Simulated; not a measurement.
**5-layer honeycomb AlN (AA') in a perpendicular field**

What dipole does a perpendicular field induce in the 5-layer honeycomb AlN (AA'), and does the gap follow? A positive field points along +c.

Program: an electronic-structure code. Level of theory: plane-wave DFT, PBE-D3(BJ), built-in PAW. Results are calculated unless marked as measured.

**1. The structure**

The cell holds 10 atoms: 5 N and 5 Al. Its edges and angles: a = 3.130 Å, b = 3.130 Å, c = 56.600 Å, α = 90.0°, β = 90.0°, γ = 120.0°. Regions: layer 1: honeycomb AlN, 2 atoms (1 N and 1 Al); layer 2: honeycomb AlN, 2 atoms (1 N and 1 Al); layer 3: honeycomb AlN, 2 atoms (1 N and 1 Al); layer 4: honeycomb AlN, 2 atoms (1 N and 1 Al); layer 5: honeycomb AlN, 2 atoms (1 N and 1 Al). Vacuum lies along c.

Coordinates:

```xyz
10
Lattice="3.1300 0.0000 0.0000 -1.5650 2.7107 0.0000 0.0000 0.0000 56.6000" Properties=species:S:1:pos:R:3
N     1.5650    0.9036   21.9000
Al    0.0000    1.8071   21.9000
N     0.0000    1.8071   25.1000
Al    1.5650    0.9036   25.1000
N     1.5650    0.9036   28.3000
Al    0.0000    1.8071   28.3000
N     0.0000    1.8071   31.5000
Al    1.5650    0.9036   31.5000
N     1.5650    0.9036   34.7000
Al    0.0000    1.8071   34.7000
```

**2. Relaxation**

The starting cell is a guess, so the in-plane lattice and the atoms are relaxed first, with the slab cut off from its images along the normal.

input.yaml

```yaml
crystal:
  lattice:
    - [3.13, 0.0, 0.0]
    - [-1.565, 2.7106595138, 0.0]
    - [0.0, 0.0, 56.6000000005]
  atoms:
    - { symbol: "N", position: [0.6666666667, 0.3333333333, 0.386925795] }
    - { symbol: Al, position: [0.3333333333, 0.6666666667, 0.386925795] }
    - { symbol: "N", position: [0.3333333333, 0.6666666667, 0.4434628975] }
    - { symbol: Al, position: [0.6666666667, 0.3333333333, 0.4434628975] }
    - { symbol: "N", position: [0.6666666667, 0.3333333333, 0.5] }
    - { symbol: Al, position: [0.3333333333, 0.6666666667, 0.5] }
    - { symbol: "N", position: [0.3333333333, 0.6666666667, 0.5565371025] }
    - { symbol: Al, position: [0.6666666667, 0.3333333333, 0.5565371025] }
    - { symbol: "N", position: [0.6666666667, 0.3333333333, 0.613074205] }
    - { symbol: Al, position: [0.3333333333, 0.6666666667, 0.613074205] }
  periodic: [true, true, false]
kpoints:
  mp_grid: { grid: [12, 12, 1] }
hamiltonian:
  xc: pbe
  dispersion: d3bj
scf:
  occupations: { method: fermi_dirac, width: 0.05 }
  convergence: { dr2_threshold: 1.0e-09 }
relax:
  f_tol: 0.004
  max_steps: 90
  cell: {}
output:
  write_potential: true
  write_density: true
  volumetric_format: npy
```

Started as:

```console
> dft run input.yaml --threads 2 --pin off --max-ram 4096MiB --backend cpu --events-out ev --progress --plain --runs-dir out
```

Numbers of over 12 decimals in the logs are rounded to 6 here.

The program printed:

```text
Warning: relax.cell: scf.convergence.dr2_threshold = 1e-9 eV is looser than the 1.92366882014e-10 eV advised for a relaxation that steers and ends on the stress (1e-10 eV for each atom of the cell: 10, times the square of relax.cell.stress_2d_tol = 0.05 N/m over 22.8 Å (the atoms' height at the walk's start and 5 Å past either face), 2.193e-2 GPa, over a crystal's default 0.05). What an SCF threshold leaves in a stress goes as its square root, and in the free energy as the threshold itself, and one threshold admits the most on a small cell: [figures from the program's tests cut] Set scf.convergence.dr2_threshold to 1.92366882014e-10 eV or tighter. [rest of the remark cut]
Engine: dft, aarch64-unknown-linux-gnu
Pseudopotentials: kind: paw
Pseudopotential: N, paw, valence charge 5, recommended cutoff 420 eV (normal), N.paw
Pseudopotential: Al, paw, valence charge 3, recommended cutoff 420 eV (normal), Al.paw
Functional definition: PBE
  parameter kappa = 0.804
  parameter beta = 0.066725
  exchange = pbe_x(kappa = kappa, mu = beta*pi^2/3)
  correlation = pbe_c(beta = beta)
Crystal: 10 atoms, lattice volume = 480.215 Å³
Basis set: ecut = 420 eV, 9297 PW (Γ), exchange–correlation on 48×48×768 points (8 copies of the dense FFT grid, shifted against one another)
Bands: 30, of which v1, the nominal top of the filled ones, is band 20 counted from 1 (19 counted from 0)
Symmetry: 12 space group operations
Space group: P-6m2 (ITA 187), of the structure as read, at distance tolerance 7.8e-5 Å
k-points: 19 of 144 (time reversal used)
Non-local potential: N, projectors of the file, l = 0: 2, l = 1: 2, l = 2: 1
Non-local potential: Al, projectors of the file, l = 0: 2, l = 1: 2, l = 2: 1
PAW form: soft (Blöchl's): semilocal exchange-correlation on the pseudo side does not see the compensation charge
PAW one-centre angular grid: N, 110 points (default); XC on 64 Gauss nodes
PAW one-centre angular grid: Al, 110 points (default); XC on 64 Gauss nodes
Initial density: superposition of atomic densities (neutral atoms: chi_scale 0, normalization atom), corrected by the library's trained network
Initial wavefunctions: pseudopotential atomic-orbital guess
Functional: x = pbe(κ = 0.804, μ = 0.219515), c = pbe(β = 0.066725)
SCF iter   1: F=—  HF=-4618.758964 eV  |F-HF|=—  |Δ(HF+E_count)|=         —  Δρ=9.82e-4  dr2=1.13e-2  ethr=1.77e-3  ⟨swp⟩=13.6  Hψ=4818  notcnv=0  defer=8
preconditioner: auto → Resta (q_TF=auto, 1.803 Å⁻¹)  ε∞=1.9  [insulator: Δε(μ)=2.417 eV  Ē_g=11.069 eV  σ=0.050 eV  W_gap=1.00  n_scr=32 (ndim 8)  ℏωp=10.7 eV  f_vac=0.694  D(μ)=0.00/eV (n_scr^D=0)  ε∞_Penn≈1.9  vacuum switching on, ρ_ref=8.9e-3 e/Å³]
SCF iter   2: F=—  HF=-4618.759184 eV  |F-HF|=—  |Δ(HF+E_count)|=   2.20e-4  Δρ=4.70e-4  dr2=9.57e-4  ethr=2.82e-5  ⟨swp⟩=3.5  Hψ=1387  notcnv=0  defer=79
SCF iter   3: F=—  HF=-4618.759942 eV  |F-HF|=—  |Δ(HF+E_count)|=   7.58e-4  Δρ=2.46e-4  dr2=2.73e-4  ethr=2.39e-6  ⟨swp⟩=2.8  Hψ=930  notcnv=0  defer=79
SCF iter   4: F=—  HF=-4618.760254 eV  |F-HF|=—  |Δ(HF+E_count)|=   3.12e-4  Δρ=1.20e-4  dr2=1.03e-4  ethr=6.82e-7  ⟨swp⟩=3.2  Hψ=1069  notcnv=0  defer=79
SCF iter   5: F=—  HF=-4618.760244 eV  |F-HF|=—  |Δ(HF+E_count)|=   9.16e-6  Δρ=2.06e-5  dr2=1.52e-6  ethr=2.58e-7  ⟨swp⟩=2.5  Hψ=845  notcnv=0  defer=79
SCF iter   6: F=—  HF=-4618.759722 eV  |F-HF|=—  |Δ(HF+E_count)|=   5.22e-4  Δρ=8.95e-6  dr2=2.32e-7  ethr=3.81e-9  ⟨swp⟩=3.3  Hψ=1190  notcnv=0  defer=82
SCF iter   7: F=—  HF=-4618.759723 eV  |F-HF|=—  |Δ(HF+E_count)|=   1.14e-6  Δρ=2.12e-6  dr2=1.79e-8  ethr=5.81e-10  ⟨swp⟩=2.7  Hψ=972  notcnv=0  defer=82
SCF iter   8: F=—  HF=-4618.759723 eV  |F-HF|=—  |Δ(HF+E_count)|=   7.94e-8  Δρ=8.85e-7  dr2=3.75e-9  ethr=4.48e-11  ⟨swp⟩=3.0  Hψ=1072  notcnv=0  defer=82
SCF iter   9: F=-4618.759723 eV  HF=-4618.759723 eV  |F-HF|=7.52e-10  |Δ(HF+E_count)|=  8.22e-10  Δρ=2.40e-7  dr2=1.85e-10  ethr=2.50e-12  ⟨swp⟩=9.7  Hψ=3675  notcnv=0
SCF 1 converged in 9 iterations: F = -4618.759723 eV  dr2 = 1.85e-10
  greatest PAW one-centre occupation: 0.792 electrons in one spin orbital (limit 2), on the N atom at site 4 (counted from 0), in its partial waves of l = 0
relax step   1: F+E_penalty+E_count = -4618.75972321 eV  Δ(F+E_penalty+E_count) = +0.000e0 eV  max|allowed force component| = 4.819e-1 eV/Å  Δτ_max = 0.0000 Å  P = +0.683 N/m  Ω = 480.215 Å³  fix = [c, alpha, beta]  reactions: c +0.000 N/m  (9 SCF iters, accepted)
Crystal: 10 atoms, lattice volume = 480.507 Å³
Initial density: handed on by an earlier stage of this run
Initial wavefunctions: those handed on with the density
iter 1 solved again at ethr=9.56e-4 eV; its pass at ethr=3.10e-3 eV (dr2=3.82e-1 eV) is discarded
SCF iter   1: F=—  HF=-4619.021064 eV  |F-HF|=—  |Δ(HF+E_count)|=         —  Δρ=7.17e-3  dr2=3.87e-1  ethr=9.56e-4  ⟨swp⟩=2.1  Hψ=4745  notcnv=0
preconditioner: auto → Resta (q_TF=auto, 1.803 Å⁻¹)  ε∞=1.9  [insulator: Δε(μ)=2.492 eV  Ē_g=11.253 eV  σ=0.050 eV  W_gap=1.00  n_scr=32 (ndim 8)  ℏωp=10.7 eV  f_vac=0.710  D(μ)=0.00/eV (n_scr^D=0)  ε∞_Penn≈1.9  vacuum switching on, ρ_ref=9.2e-3 e/Å³]
SCF iter   2: F=—  HF=-4618.926773 eV  |F-HF|=—  |Δ(HF+E_count)|=   9.43e-2  Δρ=2.94e-3  dr2=4.33e-2  ethr=9.56e-4  ⟨swp⟩=3.6  Hψ=1283  notcnv=0  defer=4
SCF iter   3: F=—  HF=-4618.926636 eV  |F-HF|=—  |Δ(HF+E_count)|=   1.38e-4  Δρ=1.26e-3  dr2=7.04e-3  ethr=1.08e-4  ⟨swp⟩=3.6  Hψ=1252  notcnv=0  defer=29
SCF iter   4: F=—  HF=-4618.928827 eV  |F-HF|=—  |Δ(HF+E_count)|=   2.19e-3  Δρ=7.23e-4  dr2=3.78e-3  ethr=1.76e-5  ⟨swp⟩=3.5  Hψ=1303  notcnv=0  defer=38
SCF iter   5: F=—  HF=-4618.928342 eV  |F-HF|=—  |Δ(HF+E_count)|=   4.85e-4  Δρ=1.73e-4  dr2=1.53e-4  ethr=9.45e-6  ⟨swp⟩=2.7  Hψ=967  notcnv=0  defer=38
SCF iter   6: F=—  HF=-4618.928402 eV  |F-HF|=—  |Δ(HF+E_count)|=   6.02e-5  Δρ=4.72e-5  dr2=1.19e-5  ethr=3.82e-7  ⟨swp⟩=3.1  Hψ=1103  notcnv=0  defer=38
SCF iter   7: F=—  HF=-4618.927903 eV  |F-HF|=—  |Δ(HF+E_count)|=   4.99e-4  Δρ=1.67e-5  dr2=9.78e-7  ethr=2.97e-8  ⟨swp⟩=2.7  Hψ=977  notcnv=0  defer=38
SCF iter   8: F=—  HF=-4618.927928 eV  |F-HF|=—  |Δ(HF+E_count)|=   2.50e-5  Δρ=4.61e-6  dr2=9.58e-8  ethr=2.44e-9  ⟨swp⟩=2.9  Hψ=1023  notcnv=0  defer=37
SCF iter   9: F=—  HF=-4618.927928 eV  |F-HF|=—  |Δ(HF+E_count)|=  1.82e-10  Δρ=1.24e-6  dr2=6.94e-9  ethr=2.40e-10  ⟨swp⟩=3.1  Hψ=1072  notcnv=0  defer=37
SCF iter  10: F=-4618.927928 eV  HF=-4618.927928 eV  |F-HF|=1.27e-11  |Δ(HF+E_count)|=   3.58e-9  Δρ=4.28e-7  dr2=9.08e-10  ethr=2.50e-12  ⟨swp⟩=10.6  Hψ=3947  notcnv=0
SCF 2 converged in 10 iterations: F = -4618.927928 eV  dr2 = 9.08e-10
[...]
relax step  17: F+E_penalty+E_count = -4621.60684255 eV  Δ(F+E_penalty+E_count) = -3.439e-2 eV  max|allowed force component| = 2.504e-3 eV/Å  Δτ_max = 0.0000 Å  P = +0.728 N/m  Ω = 514.671 Å³  fix = [c, alpha, beta]  reactions: c +0.000 N/m  stress off target by 7.28e-1 N/m on what of the cell is left free  SCF on the basis re-selected at this cell (its energy is not comparable with the rows above)  (7 SCF iters)
relax step  18: F+E_penalty+E_count = -4621.60661997 eV  Δ(F+E_penalty+E_count) = +2.226e-4 eV  max|allowed force component| = 1.228e-3 eV/Å  Δτ_max = 0.0040 Å  P = +0.037 N/m  Ω = 515.845 Å³  energy of the carried Pulay correction = -7.155e-4 eV  fix = [c, alpha, beta]  reactions: c +0.000 N/m  (8 SCF iters, accepted)
relax step  19: F+E_penalty+E_count = -4621.60726049 eV  Δ(F+E_penalty+E_count) = -6.405e-4 eV  max|allowed force component| = 1.223e-3 eV/Å  Δτ_max = 0.0000 Å  P = +0.053 N/m  Ω = 515.845 Å³  fix = [c, alpha, beta]  reactions: c +0.000 N/m  stress off target by 5.26e-2 N/m on what of the cell is left free  SCF on the basis re-selected at this cell (its energy is not comparable with the rows above)  (7 SCF iters)
relax step  20: F+E_penalty+E_count = -4621.60720448 eV  Δ(F+E_penalty+E_count) = +5.601e-5 eV  max|allowed force component| = 1.120e-4 eV/Å  Δτ_max = 0.0006 Å  P = +0.003 N/m  Ω = 515.943 Å³  energy of the carried Pulay correction = -5.976e-5 eV  fix = [c, alpha, beta]  reactions: c +0.000 N/m  (6 SCF iters, accepted)
iter 1 solved again at ethr=1.01e-7 eV; its pass at ethr=3.10e-3 eV (dr2=4.05e-5 eV) is discarded
SCF iter   1: F=—  HF=-4621.608130 eV  |F-HF|=—  |Δ(HF+E_count)|=         —  Δρ=5.75e-6  dr2=2.00e-7  ethr=1.01e-7  ⟨swp⟩=6.9  Hψ=9188  notcnv=0
preconditioner: auto → Resta (q_TF=auto, 1.782 Å⁻¹)  ε∞=1.7  [insulator: Δε(μ)=3.497 eV  Ē_g=12.439 eV  σ=0.050 eV  W_gap=1.00  n_scr=32 (ndim 8)  ℏωp=10.3 eV  f_vac=0.775  D(μ)=0.00/eV (n_scr^D=0)  ε∞_Penn≈1.7  vacuum switching on, ρ_ref=1.1e-2 e/Å³]
SCF iter   2: F=—  HF=-4621.607280 eV  |F-HF|=—  |Δ(HF+E_count)|=   8.50e-4  Δρ=4.78e-6  dr2=2.56e-7  ethr=4.99e-10  ⟨swp⟩=4.7  Hψ=1670  notcnv=0
SCF iter   3: F=—  HF=-4621.607280 eV  |F-HF|=—  |Δ(HF+E_count)|=   1.48e-7  Δρ=2.22e-6  dr2=3.52e-8  ethr=4.99e-10  ⟨swp⟩=2.7  Hψ=840  notcnv=0
SCF iter   4: F=—  HF=-4621.607280 eV  |F-HF|=—  |Δ(HF+E_count)|=   1.11e-7  Δρ=1.58e-6  dr2=1.79e-8  ethr=8.80e-11  ⟨swp⟩=2.2  Hψ=864  notcnv=0
SCF iter   5: F=—  HF=-4621.607280 eV  |F-HF|=—  |Δ(HF+E_count)|=   2.10e-7  Δρ=9.89e-7  dr2=5.61e-9  ethr=4.46e-11  ⟨swp⟩=2.2  Hψ=753  notcnv=0
SCF iter   6: F=—  HF=-4621.607280 eV  |F-HF|=—  |Δ(HF+E_count)|=   8.74e-8  Δρ=5.97e-7  dr2=2.10e-9  ethr=1.40e-11  ⟨swp⟩=2.2  Hψ=863  notcnv=0
SCF iter   7: F=-4621.607280 eV  HF=-4621.607280 eV  |F-HF|=5.58e-10  |Δ(HF+E_count)|=   4.16e-8  Δρ=3.27e-7  dr2=7.32e-10  ethr=2.50e-12  ⟨swp⟩=20.7  Hψ=4958  notcnv=0
SCF 21 converged in 7 iterations: F = -4621.607280 eV  dr2 = 7.32e-10
relax step  21: F+E_penalty+E_count = -4621.60728031 eV  Δ(F+E_penalty+E_count) = -7.583e-5 eV  max|allowed force component| = 1.280e-4 eV/Å  Δτ_max = 0.0000 Å  P = +0.003 N/m  Ω = 515.943 Å³  fix = [c, alpha, beta]  reactions: c +0.000 N/m  stress off target by 3.37e-3 N/m on what of the cell is left free  SCF on the basis re-selected at this cell (its energy is not comparable with the rows above)  (7 SCF iters)
basis re-selected at this cell: Δ(F+E_penalty+E_count) = -7.583e-5 eV, ΔP = +0.001 N/m vs the last step (what re-selecting the basis moved, of the pressure what is left beyond the Pulay correction that the steps carried, after the strain that the cell walked since its last selection, with what the two solves' SCF thresholds leave and, on support functions, any second-order correction that the steps lacked; it is no m [...]
WARN: The output density's exchange-correlation potential varies sharply where the density is thin. Do not read a vacuum level from v_tot or v_xc, or from such a field of the output density. On a cell that repeats whose density bears no net charge and no dipole along the vacuum's axis use v_es (v_loc + v_h of the components); under efield.dipole_correction with no amplitude use v_es + v_field, which holds any externa [...]
SCF converged after 7 iterations
Free energy (F): -4621.607280 eV
Harris-Foulkes:  -4621.607280 eV  (|F-HF|=5.58e-10)
Internal energy: -4621.607280 eV  (E = F + TS)
E sigma→0 (E₀):  -4621.607280 eV
Fermi energy:    -3.501557 eV
--- Per-component energies (eV) ---
  E_band       = -444.369711
  E_kinetic    = 800.056356
  E_local      = -170521.322489  (includes V_loc(G=0)·N_el)
  E_nonlocal   = 275.643233
  E_hartree    = 84828.875798
  E_xc         = -509.821768
  E_vxc        = -540.730745  (∫ρ·V_xc dr)
  E_paw        = -2975.195013  (= ΣΔE_a)
  E_vpaw       = -115.770619  (= ΣTr[D̂ρ^β])
  E_aug_tail   = 0.000491  (compensation charges beyond the density's cutoff)
  E_ewald      = 83482.496084
  E_disp       = -2.339972  (pairwise vdW)
  E_smearing   = -0.000000  (= −TS)
  E_closure    = 0.000000  (closes the sum)
  Σ components = -4621.607280   (vs F -4621.607280, Δ=0.00e0)
--- Forces (eV/Å), atoms counted from 1 ---
  atom   1  N     -0.00000000     0.00000000     0.00004771
  atom   2  Al     0.00000000    -0.00000000     0.00012800
  atom   3  N      0.00000000     0.00000000     0.00001276
  atom   4  Al     0.00000000     0.00000000     0.00001083
  atom   5  N     -0.00000000    -0.00000000     0.00000000
  atom   6  Al    -0.00000000    -0.00000000     0.00000000
  atom   7  N      0.00000000     0.00000000    -0.00001276
  atom   8  Al     0.00000000     0.00000000    -0.00001083
  atom   9  N     -0.00000000     0.00000000    -0.00004771
  atom  10  Al     0.00000000    -0.00000000    -0.00012800
  max |Σ_I F_I| component: 2.78e-17 eV/Å
--- 2D stress c σ (N/m, compression-positive) ---
        0.003373      -0.000000       0.000000
       -0.000000       0.003373       0.000000
        0.000000       0.000000       0.000000
  P = ½ c Tr σ = 0.0034 N/m
--- Band table (eV; the first three rows and the last of 19) ---
  k-point 0: bands = [... 16 lower, -6.4511, -6.3803, -6.3803, -5.4590, -1.8168 (-1.8168°), -1.4411 (-1.4411°), -0.3140 (-0.3141°), -0.0336 (-0.0459°?), ... 6 higher]
  k-point 1: bands = [... 16 lower, -6.4761, -6.3763, -6.2334, -5.3324, -1.5338 (-1.5338°), -1.3088 (-1.3088°), -0.1704 (-0.1705°), 0.1092 (0.0942°?), ... 6 higher]
  k-point 2: bands = [... 16 lower, -6.5524, -6.3776, -5.9163, -5.3567, -0.9871 (-0.9871°), -0.9657 (-0.9657°), 0.1440 (0.1440°), 0.4906 (0.4810°?), ... 6 higher]
  k-point 18: bands = [... 16 lower, -7.5583, -6.3353, -6.1333, -5.5752, 0.6903, 1.2449, 1.2880, 1.5691, ... 6 higher]
  ° read free of the cell's end (the report's vacuum.weakly_bound_levels)
  °? not known for the slab's own: over its row's bound_up_to_ev there, or no deeper under its free states than its continued_xc_part_ev in size
--- Relaxed structure (18 steps of the walk, 18 accepted, 3 SCFs on fresh bases) ---
  F+E_penalty+E_count = -4621.60728031 eV   max|allowed force component| = 1.280e-4 eV/Å   (the final SCF, on the basis selected at the relaxed cell)
  cell:  # Å, volume = 515.9426 Å³
    - [3.244346, 1.2694949687392084e-17, 0.0]
    - [-1.622173, 2.809686, 0.0]
    - [0.0, 0.0, 56.6000000005]
  atoms:
    - { symbol: N, position: [0.666667, 0.333333, 0.424825] }
    - { symbol: Al, position: [0.333333, 0.666667, 0.426525] }
    - { symbol: N, position: [0.333333, 0.666667, 0.462944] }
    - { symbol: Al, position: [0.666667, 0.333333, 0.462679] }
    - { symbol: N, position: [0.666667, 0.333333, 0.5] }
    - { symbol: Al, position: [0.333333, 0.666667, 0.5] }
    - { symbol: N, position: [0.333333, 0.666667, 0.537056] }
    - { symbol: Al, position: [0.666667, 0.333333, 0.537321] }
    - { symbol: N, position: [0.666667, 0.333333, 0.575175] }
    - { symbol: Al, position: [0.333333, 0.666667, 0.573475] }
```

The job ended after 5.8 min (2 threads of Arm Neoverse V1, shared host; peak memory 0.74 GiB; 11 min of CPU time).

Step by step:

```tsv
step	energy less that of the first step (eV)	largest force component (eV/Å)	volume (Å³)
1	0.0000	0.4819	480.22
2	-0.1682	0.3528	480.51
3	-0.3619	0.6500	481.10
4	-0.6161	0.8960	482.02
5	-0.9220	1.0700	483.81
6	-1.2333	0.3903	490.62
7	-1.3246	0.7464	497.90
8	-1.5134	0.3855	496.16
9	-1.6885	0.3049	496.03
10	-1.9272	0.2315	496.55
11	-2.2206	0.2888	498.42
12	-2.5225	0.3772	505.59
13	-2.7503	0.2148	506.33
14	-2.8007	0.2393	517.67
15	-2.8126	0.0192	514.75
16	-2.8127	0.0024	514.67
17*	-2.8471	0.0025	514.67
18	-2.8469	0.0012	515.84
19*	-2.8475	0.0012	515.84
20	-2.8475	0.0001	515.94
21*	-2.8476	0.0001	515.94
```

Relaxation steps marked * repeat the geometry before them on a plane-wave basis chosen anew for their cell, so energy and pressure can jump there.

The run keeps the 12 symmetry operations that it works with, so distortions that break them were not tested.

```tsv
cell as run	before	after	change
a (Å)	3.130	3.244	+3.7 %
b (Å)	3.130	3.244	+3.7 %
```

The atoms that moved most (Å, along periodic axes as changes of fractional coordinates times the final cell, across vacuum about the mean position):

```tsv
atom	dx	dy	dz	length
Al2	0.000	0.000	2.241	2.241
Al10	0.000	0.000	-2.241	2.241
N9	0.000	0.000	-2.145	2.145
N1	0.000	0.000	2.145	2.145
N3	0.000	0.000	1.103	1.103
N7	0.000	0.000	-1.103	1.103
Al4	0.000	0.000	1.088	1.088
Al8	0.000	0.000	-1.088	1.088
```

The relaxed structure:

```cif
data_structure
_symmetry_space_group_name_H-M 'P 1'
_symmetry_Int_Tables_number 1
_cell_length_a 3.2443
_cell_length_b 3.2443
_cell_length_c 56.6000
_cell_angle_alpha 90.000
_cell_angle_beta 90.000
_cell_angle_gamma 120.000
_cell_volume 515.94
loop_
_atom_site_label
_atom_site_type_symbol
_atom_site_fract_x
_atom_site_fract_y
_atom_site_fract_z
_atom_site_occupancy
N1 N 0.66667 0.33333 0.42483 1
Al2 Al 0.33333 0.66667 0.42652 1
N3 N 0.33333 0.66667 0.46294 1
Al4 Al 0.66667 0.33333 0.46268 1
N5 N 0.66667 0.33333 0.50000 1
Al6 Al 0.33333 0.66667 0.50000 1
N7 N 0.33333 0.66667 0.53706 1
Al8 Al 0.66667 0.33333 0.53732 1
N9 N 0.66667 0.33333 0.57517 1
Al10 Al 0.33333 0.66667 0.57348 1
```

Numbers from this step:

* gap on the k-mesh: 3.497 eV

The lattice constant a goes from 3.130 to 3.244 Å.

(Part 1 of 2 ends here.)

[Logs are printed without paths, hosts, clocks, repeated set-up lines and the standing remarks that a program may print on its own settings, such as how far it seeks lower states.]

[Hosts, paths, dates, database ids (printed as entryN), source tags and the programs' standing remarks are cut or masked in the printed files.]

[Maps of the electrostatic potential energy from the program leave out the sawtooth potential of an applied field or a dipole correction, so their vacuum need not be flat; planar profiles and work functions include it.]
